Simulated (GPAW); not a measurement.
# H2 in line between two Mo chains: converging a transmission, part 2 of 4

Aim: the cheapest settings that leave the conductance of H2 in line between two Mo chains unchanged.

GPAW 26.7.0; GPAW LCAO, PAW setups; Landauer transmission from Green's functions with principal layers (ASE), zero bias.

So far, transmission at the Fermi level (one spin): step 2 (the reference run) 1.75; step 3 (varying the width of the vacuum box) 1.74; step 4 (varying the width of the vacuum box, box 6 × 6 Å) 1.77.

### Step 5. Width of the vacuum box, box 7.5 × 7.5 Å

The cell differs from the one that the last finished run ended in (a 6.000 → 7.500 Å, b 6.000 → 7.500 Å).

Contents of run.py:

```python
import json
import numpy as np
from ase import Atoms
from ase.transport.calculators import TransportCalculator
from gpaw import GPAW, FermiDirac
from gpaw.lcao.tools import get_lcao_hamiltonian
from scipy.linalg import eigh

# The junction with lead layers at both ends, along the third cell vector
device = Atoms(
    ['Mo', 'Mo', 'Mo', 'Mo', 'Mo', 'Mo', 'Mo', 'H', 'H', 'Mo', 'Mo', 'Mo', 'Mo', 'Mo', 'Mo', 'Mo'],
    positions=[
        [3.75000, 3.75000, 1.12500],
        [3.75000, 3.75000, 3.37500],
        [3.75000, 3.75000, 5.62500],
        [3.75000, 3.75000, 7.87500],
        [3.75000, 3.75000, 10.12500],
        [3.75000, 3.75000, 12.37500],
        [3.75000, 3.75000, 14.62500],
        [3.75000, 3.75000, 16.00640],
        [3.75000, 3.75000, 16.85640],
        [3.75000, 3.75000, 18.23780],
        [3.75000, 3.75000, 20.48780],
        [3.75000, 3.75000, 22.73780],
        [3.75000, 3.75000, 24.98780],
        [3.75000, 3.75000, 27.23780],
        [3.75000, 3.75000, 29.48780],
        [3.75000, 3.75000, 31.73780]],
    cell=[[7.5, 0.0, 0.0], [0.0, 7.5, 0.0], [0.0, 0.0, 32.8628]],
    pbc=True)

# One principal layer of the lead: the first 5 atoms of the device
lead = Atoms(
    ['Mo', 'Mo', 'Mo', 'Mo', 'Mo'],
    positions=[
        [3.75000, 3.75000, 1.12500],
        [3.75000, 3.75000, 3.37500],
        [3.75000, 3.75000, 5.62500],
        [3.75000, 3.75000, 7.87500],
        [3.75000, 3.75000, 10.12500]],
    cell=[[7.5, 0.0, 0.0], [0.0, 7.5, 0.0], [0.0, 0.0, 11.25]],
    pbc=True)

settings = dict(mode='lcao', basis='dzp', xc='PBE', h=0.2,
                occupations=FermiDirac(0.1), maxiter=250,
                mixer=dict(beta=0.1, nmaxold=8, weight=100.0),
                convergence=dict(density=0.0001))
energies = np.arange(-2, 2 + 1e-9, 0.05)
eta = 0.0001
n1, n2 = 1, 1
# k and -k transmit alike, so half of the mesh across the current serves
mesh = [(i, j) for i in range(n1) for j in range(n2) if (i, j) <= (-i % n1, -j % n2)]
weights = np.array([1 if (i, j) == (-i % n1, -j % n2) else 2 for i, j in mesh]) / (n1 * n2)

# [... helper functions left out ...]
fermi_lead = ground_state(lead, (1, 1, 10), 'lead.txt')
fermi_device = ground_state(device, (1, 1, 3), 'device.txt')
# [... loop over the mesh left out, but for ...]
        # Shift the lead onto the potential of the device's first layer
        shift = ((H[:, 0, 0] - H0[:, 0, 0]) / S0[0, 0]).real.mean()
# [...]
kT = 8.617333e-5 * 200
bias = [0.1, 0.2, 0.5, 1.0, 1.5, 2.0]
# [... integrals and printing left out ...]
```

The run is started by

```
OMP_NUM_THREADS=1 OPENBLAS_NUM_THREADS=2 python run.py
```

Output:

```text
basis functions: device 416, principal layer 145
Fermi level: lead -2.0868 eV, device -2.0827 eV; lead shifted by -0.0070 eV
largest coupling past the next layer 2.80e-05 eV, largest misfit of the first layer 0.139 eV
  E-E_F (eV)   T (one spin)  [channel counts left out]
    -2.000    1.1343e+00
    -1.950    1.1399e+00
    -1.900    1.1452e+00
[...]
1.950    2.4215e+00
     2.000    2.5452e+00
conductance at 200 K: 1.7624 G0 a cell; thermopower -0.4427 uV/K
current from the zero-bias T(E) at 0.1 V: 13.653 uA
current from the zero-bias T(E) at 0.2 V: 27.29 uA
current from the zero-bias T(E) at 0.5 V: 67.942 uA
current from the zero-bias T(E) at 1.0 V: 133.95 uA
current from the zero-bias T(E) at 1.5 V: 197.08 uA
current from the zero-bias T(E) at 2.0 V: 258.06 uA
```

Run time: 8.9 min. Hardware: 2 threads of Intel Xeon Platinum 8259CL at 2.50GHz (Skylake/Cascade Lake), shared host; peak memory 1.2 GiB.

One spin. Transmission, zone mean against energy, zero at the Fermi level:

```
energy (eV)  transmission, zone mean
     -2.000                     1.13
     -1.800                     1.16
     -1.600                     1.17
     -1.400                     1.21
     -1.200                     1.27
     -1.000                     1.33
     -0.800                     1.40
     -0.600                     1.51
     -0.400                     1.62
     -0.200                     1.71
      0.000                     1.76
      0.200                     1.78
      0.400                     1.78
      0.600                     1.77
      0.800                     1.77
      1.000                     1.79
      1.200                     1.84
      1.400                     1.91
      1.600                     2.02
      1.800                     2.18
      2.000                     2.55
```

The conductance, 1.76 G₀, lies 0.5 % above that of the base run.

### Step 6. Width of the vacuum box, box 11 × 11 Å

The cell differs from the one that the last finished run ended in (a 7.500 → 11.000 Å, b 7.500 → 11.000 Å).

run.py: that of step 5 with these lines changed.

```diff
@@ -12,19 +12,19 @@
     positions=[
-        [3.75000, 3.75000, 1.12500],
-        [3.75000, 3.75000, 3.37500],
-        [3.75000, 3.75000, 5.62500],
-        [3.75000, 3.75000, 7.87500],
-        [3.75000, 3.75000, 10.12500],
-        [3.75000, 3.75000, 12.37500],
-        [3.75000, 3.75000, 14.62500],
-        [3.75000, 3.75000, 16.00640],
-        [3.75000, 3.75000, 16.85640],
-        [3.75000, 3.75000, 18.23780],
-        [3.75000, 3.75000, 20.48780],
-        [3.75000, 3.75000, 22.73780],
-        [3.75000, 3.75000, 24.98780],
-        [3.75000, 3.75000, 27.23780],
-        [3.75000, 3.75000, 29.48780],
-        [3.75000, 3.75000, 31.73780]],
-    cell=[[7.5, 0.0, 0.0], [0.0, 7.5, 0.0], [0.0, 0.0, 32.8628]],
+        [5.50000, 5.50000, 1.12500],
+        [5.50000, 5.50000, 3.37500],
+        [5.50000, 5.50000, 5.62500],
+        [5.50000, 5.50000, 7.87500],
+        [5.50000, 5.50000, 10.12500],
+        [5.50000, 5.50000, 12.37500],
+        [5.50000, 5.50000, 14.62500],
+        [5.50000, 5.50000, 16.00640],
+        [5.50000, 5.50000, 16.85640],
+        [5.50000, 5.50000, 18.23780],
+        [5.50000, 5.50000, 20.48780],
+        [5.50000, 5.50000, 22.73780],
+        [5.50000, 5.50000, 24.98780],
+        [5.50000, 5.50000, 27.23780],
+        [5.50000, 5.50000, 29.48780],
+        [5.50000, 5.50000, 31.73780]],
+    cell=[[11.0, 0.0, 0.0], [0.0, 11.0, 0.0], [0.0, 0.0, 32.8628]],
     pbc=True)
@@ -35,8 +35,8 @@
     positions=[
-        [3.75000, 3.75000, 1.12500],
-        [3.75000, 3.75000, 3.37500],
-        [3.75000, 3.75000, 5.62500],
-        [3.75000, 3.75000, 7.87500],
-        [3.75000, 3.75000, 10.12500]],
-    cell=[[7.5, 0.0, 0.0], [0.0, 7.5, 0.0], [0.0, 0.0, 11.25]],
+        [5.50000, 5.50000, 1.12500],
+        [5.50000, 5.50000, 3.37500],
+        [5.50000, 5.50000, 5.62500],
+        [5.50000, 5.50000, 7.87500],
+        [5.50000, 5.50000, 10.12500]],
+    cell=[[11.0, 0.0, 0.0], [0.0, 11.0, 0.0], [0.0, 0.0, 11.25]],
     pbc=True)
```

Output:

```text
basis functions: device 416, principal layer 145
Fermi level: lead -3.2608 eV, device -3.2084 eV; lead shifted by -0.0096 eV
largest coupling past the next layer 2.80e-05 eV, largest misfit of the first layer 0.140 eV
  E-E_F (eV)   T (one spin)  [channel counts left out]
    -2.000    1.1366e+00
    -1.950    1.1422e+00
    -1.900    1.1475e+00
[...]
1.950    1.0926e+00
     2.000    1.0899e+00
conductance at 200 K: 1.7473 G0 a cell; thermopower -0.4757 uV/K
current from the zero-bias T(E) at 0.1 V: 13.536 uA
current from the zero-bias T(E) at 0.2 V: 27.058 uA
current from the zero-bias T(E) at 0.5 V: 67.372 uA
current from the zero-bias T(E) at 1.0 V: 132.92 uA
current from the zero-bias T(E) at 1.5 V: 195.79 uA
current from the zero-bias T(E) at 2.0 V: 256.72 uA
```

It took 6.9 min on 2 threads; peak memory 1.8 GiB.

The conductance, 1.75 G₀, lies 0.4 % below that of the base run.

### Step 7. Width of the vacuum box, box 13 × 13 Å

The cell differs from the one that the last finished run ended in (a 11.000 → 13.000 Å, b 11.000 → 13.000 Å).

run.py: that of step 6 with these lines changed.

```diff
@@ -12,19 +12,19 @@
     positions=[
-        [5.50000, 5.50000, 1.12500],
-        [5.50000, 5.50000, 3.37500],
-        [5.50000, 5.50000, 5.62500],
-        [5.50000, 5.50000, 7.87500],
-        [5.50000, 5.50000, 10.12500],
-        [5.50000, 5.50000, 12.37500],
-        [5.50000, 5.50000, 14.62500],
-        [5.50000, 5.50000, 16.00640],
-        [5.50000, 5.50000, 16.85640],
-        [5.50000, 5.50000, 18.23780],
-        [5.50000, 5.50000, 20.48780],
-        [5.50000, 5.50000, 22.73780],
-        [5.50000, 5.50000, 24.98780],
-        [5.50000, 5.50000, 27.23780],
-        [5.50000, 5.50000, 29.48780],
-        [5.50000, 5.50000, 31.73780]],
-    cell=[[11.0, 0.0, 0.0], [0.0, 11.0, 0.0], [0.0, 0.0, 32.8628]],
+        [6.50000, 6.50000, 1.12500],
+        [6.50000, 6.50000, 3.37500],
+        [6.50000, 6.50000, 5.62500],
+        [6.50000, 6.50000, 7.87500],
+        [6.50000, 6.50000, 10.12500],
+        [6.50000, 6.50000, 12.37500],
+        [6.50000, 6.50000, 14.62500],
+        [6.50000, 6.50000, 16.00640],
+        [6.50000, 6.50000, 16.85640],
+        [6.50000, 6.50000, 18.23780],
+        [6.50000, 6.50000, 20.48780],
+        [6.50000, 6.50000, 22.73780],
+        [6.50000, 6.50000, 24.98780],
+        [6.50000, 6.50000, 27.23780],
+        [6.50000, 6.50000, 29.48780],
+        [6.50000, 6.50000, 31.73780]],
+    cell=[[13.0, 0.0, 0.0], [0.0, 13.0, 0.0], [0.0, 0.0, 32.8628]],
     pbc=True)
@@ -35,8 +35,8 @@
     positions=[
-        [5.50000, 5.50000, 1.12500],
-        [5.50000, 5.50000, 3.37500],
-        [5.50000, 5.50000, 5.62500],
-        [5.50000, 5.50000, 7.87500],
-        [5.50000, 5.50000, 10.12500]],
-    cell=[[11.0, 0.0, 0.0], [0.0, 11.0, 0.0], [0.0, 0.0, 11.25]],
+        [6.50000, 6.50000, 1.12500],
+        [6.50000, 6.50000, 3.37500],
+        [6.50000, 6.50000, 5.62500],
+        [6.50000, 6.50000, 7.87500],
+        [6.50000, 6.50000, 10.12500]],
+    cell=[[13.0, 0.0, 0.0], [0.0, 13.0, 0.0], [0.0, 0.0, 11.25]],
     pbc=True)
```

Output:

```text
basis functions: device 416, principal layer 145
Fermi level: lead -3.5725 eV, device -3.5097 eV; lead shifted by -0.0077 eV
largest coupling past the next layer 2.80e-05 eV, largest misfit of the first layer 0.138 eV
  E-E_F (eV)   T (one spin)  [channel counts left out]
    -2.000    1.1366e+00
    -1.950    1.1421e+00
    -1.900    1.1475e+00
[...]
1.950    1.0920e+00
     2.000    1.0892e+00
conductance at 200 K: 1.7453 G0 a cell; thermopower -0.478 uV/K
current from the zero-bias T(E) at 0.1 V: 13.521 uA
current from the zero-bias T(E) at 0.2 V: 27.029 uA
current from the zero-bias T(E) at 0.5 V: 67.305 uA
current from the zero-bias T(E) at 1.0 V: 132.78 uA
current from the zero-bias T(E) at 1.5 V: 195.57 uA
current from the zero-bias T(E) at 2.0 V: 256.42 uA
```

The job ended after 8.7 min (2 threads; peak memory 2.1 GiB).

One spin. Transmission, zone mean against energy, zero at the Fermi level:

```
energy (eV)  transmission, zone mean
      -2.00                     1.14
      -1.85                     1.15
      -1.70                     1.17
      -1.60                     1.17
      -1.50                     1.92
      -1.45                     1.19
      -1.30                     1.23
      -1.15                     1.27
      -1.05                     1.30
      -0.90                     1.35
      -0.75                     1.41
      -0.60                     1.49
      -0.50                     1.55
      -0.35                     1.63
      -0.20                     1.69
      -0.05                     1.74
       0.00                     1.75
       0.05                     1.75
       0.20                     1.77
       0.35                     1.77
       0.50                     1.76
       0.60                     1.76
       0.75                     1.77
       0.90                     1.79
       1.05                     1.82
       1.15                     1.85
       1.30                     1.91
       1.45                     2.00
       1.60                     2.13
       1.70                     2.28
       1.85                     2.95
       2.00                     1.09
```

The conductance, 1.75 G₀, lies 0.5 % below that of the base run.

### Step 8. Convergence in the width of the vacuum box

The runs and the base run on one axis.

This step: convergence of the conductance (GPAW 26.7.0).

The conductance by width of the vacuum box:

```
width of the vacuum box (Å)  conductance (G₀)
                       5.00              1.74
                       6.00              1.77
                       7.50              1.76
                       9.00              1.75
                      11.00              1.75
                      13.00              1.75
```

### Step 9. Varying the broadening: eta = 1e-06

The broadening keeps the Green's functions finite; too large a value absorbs electrons where channels are open and leaks them where none are.

This step: GPAW LCAO, PAW setups; Landauer transmission from Green's functions with principal layers (ASE), zero bias (GPAW 26.7.0).

Contents of run.py:

```python
import json
import numpy as np
from ase import Atoms
from ase.transport.calculators import TransportCalculator
from gpaw import GPAW, FermiDirac
from gpaw.lcao.tools import get_lcao_hamiltonian
from scipy.linalg import eigh

# The junction with lead layers at both ends, along the third cell vector
device = Atoms(
    ['Mo', 'Mo', 'Mo', 'Mo', 'Mo', 'Mo', 'Mo', 'H', 'H', 'Mo', 'Mo', 'Mo', 'Mo', 'Mo', 'Mo', 'Mo'],
    positions=[
        [4.50000, 4.50000, 1.12500],
        [4.50000, 4.50000, 3.37500],
        [4.50000, 4.50000, 5.62500],
        [4.50000, 4.50000, 7.87500],
        [4.50000, 4.50000, 10.12500],
        [4.50000, 4.50000, 12.37500],
        [4.50000, 4.50000, 14.62500],
        [4.50000, 4.50000, 16.00640],
        [4.50000, 4.50000, 16.85640],
        [4.50000, 4.50000, 18.23780],
        [4.50000, 4.50000, 20.48780],
        [4.50000, 4.50000, 22.73780],
        [4.50000, 4.50000, 24.98780],
        [4.50000, 4.50000, 27.23780],
        [4.50000, 4.50000, 29.48780],
        [4.50000, 4.50000, 31.73780]],
    cell=[[9.0, 0.0, 0.0], [0.0, 9.0, 0.0], [0.0, 0.0, 32.8628]],
    pbc=True)

# One principal layer of the lead: the first 5 atoms of the device
lead = Atoms(
    ['Mo', 'Mo', 'Mo', 'Mo', 'Mo'],
    positions=[
        [4.50000, 4.50000, 1.12500],
        [4.50000, 4.50000, 3.37500],
        [4.50000, 4.50000, 5.62500],
        [4.50000, 4.50000, 7.87500],
        [4.50000, 4.50000, 10.12500]],
    cell=[[9.0, 0.0, 0.0], [0.0, 9.0, 0.0], [0.0, 0.0, 11.25]],
    pbc=True)

settings = dict(mode='lcao', basis='dzp', xc='PBE', h=0.2,
                occupations=FermiDirac(0.1), maxiter=250,
                mixer=dict(beta=0.1, nmaxold=8, weight=100.0),
                convergence=dict(density=0.0001))
energies = np.arange(-2, 2 + 1e-9, 0.05)
eta = 1e-06
n1, n2 = 1, 1
# k and -k transmit alike, so half of the mesh across the current serves
mesh = [(i, j) for i in range(n1) for j in range(n2) if (i, j) <= (-i % n1, -j % n2)]
weights = np.array([1 if (i, j) == (-i % n1, -j % n2) else 2 for i, j in mesh]) / (n1 * n2)

# [... helper functions left out ...]
fermi_lead = ground_state(lead, (1, 1, 10), 'lead.txt')
fermi_device = ground_state(device, (1, 1, 3), 'device.txt')
# [... loop over the mesh left out, but for ...]
        # Shift the lead onto the potential of the device's first layer
        shift = ((H[:, 0, 0] - H0[:, 0, 0]) / S0[0, 0]).real.mean()
# [...]
kT = 8.617333e-5 * 200
bias = [0.1, 0.2, 0.5, 1.0, 1.5, 2.0]
# [... integrals and printing left out ...]
```

Output:

```text
basis functions: device 416, principal layer 145
Fermi level: lead -2.7421 eV, device -2.7081 eV; lead shifted by -0.0080 eV
largest coupling past the next layer 2.80e-05 eV, largest misfit of the first layer 0.138 eV
  E-E_F (eV)   T (one spin)  [channel counts left out]
    -2.000    1.1378e+00
    -1.950    1.1434e+00
    -1.900    1.1488e+00
    -1.850    1.1539e+00
    -1.800    1.1588e+00
    -1.750    1.1635e+00
    -1.700    1.1676e+00
    -1.650    1.1715e+00
    -1.600    1.1743e+00
    -1.550    1.1746e+00
    -1.500    1.4663e+00
    -1.450    1.1948e+00
    -1.400    1.2100e+00
    -1.350    1.2232e+00
    -1.300    1.2365e+00
    -1.250    1.2503e+00
[...]
1.650    2.1729e+00
     1.700    2.2443e+00
     1.750    2.3387e+00
     1.800    2.4697e+00
     1.850    2.6577e+00
     1.900    2.9193e+00
     1.950    3.0800e+00
     2.000    1.0946e+00
conductance at 200 K: 1.7557 G0 a cell; thermopower -0.4704 uV/K
current from the zero-bias T(E) at 0.1 V: 13.601 uA
current from the zero-bias T(E) at 0.2 V: 27.187 uA
current from the zero-bias T(E) at 0.5 V: 67.699 uA
current from the zero-bias T(E) at 1.0 V: 133.55 uA
current from the zero-bias T(E) at 1.5 V: 196.69 uA
current from the zero-bias T(E) at 2.0 V: 257.84 uA
```

Elapsed: 7.4 min, on 2 threads; peak memory 1.4 GiB.

Numbers from this step:

| Item | Value |
| --- | --- |
| conductance | 1.756 G₀ |
| shift that aligns the lead | -0.008000 eV |
| transmission at the Fermi level (one spin) | 1.756 |

One spin. Table of transmission, zone mean by energy, zero at the Fermi level:

```
energy (eV)  transmission, zone mean
      -2.00                     1.14
      -1.90                     1.15
      -1.80                     1.16
      -1.70                     1.17
      -1.55                     1.17
      -1.50                     1.47
      -1.45                     1.19
      -1.35                     1.22
      -1.25                     1.25
      -1.15                     1.28
      -1.05                     1.31
      -0.90                     1.35
      -0.80                     1.39
      -0.70                     1.44
      -0.60                     1.50
      -0.50                     1.56
      -0.40                     1.61
      -0.25                     1.68
      -0.15                     1.72
      -0.05                     1.75
       0.00                     1.76
       0.05                     1.76
       0.15                     1.77
       0.25                     1.78
       0.40                     1.78
       0.50                     1.77
       0.60                     1.77
       0.70                     1.77
       0.80                     1.78
       0.90                     1.79
       1.05                     1.83
       1.15                     1.86
       1.25                     1.89
       1.35                     1.94
       1.45                     2.00
       1.55                     2.07
       1.70                     2.24
       1.80                     2.47
       1.90                     2.92
       1.95                     3.08
       2.00                     1.09
```

Not self-consistent under bias; the bias window is split evenly. Table of current through one cell, from the zero-bias transmission by bias:

```
bias (V)  current through one cell, from the zero-bias transmission (μA)
   0.100                                                            13.6
   0.200                                                            27.2
   0.500                                                            67.7
   1.000                                                             134
   1.500                                                             197
   2.000                                                             258
```

The conductance equals that of the base run to 0.2 %.

(Part 2 of 4 ends here.)

[Logs are printed without paths, hosts, clocks, repeated set-up lines and the standing remarks that a program may print on its own settings, such as how far it seeks lower states.]

[Hosts, paths, dates, database ids (printed as entryN), source tags and the programs' standing remarks are cut or masked in the printed files.]
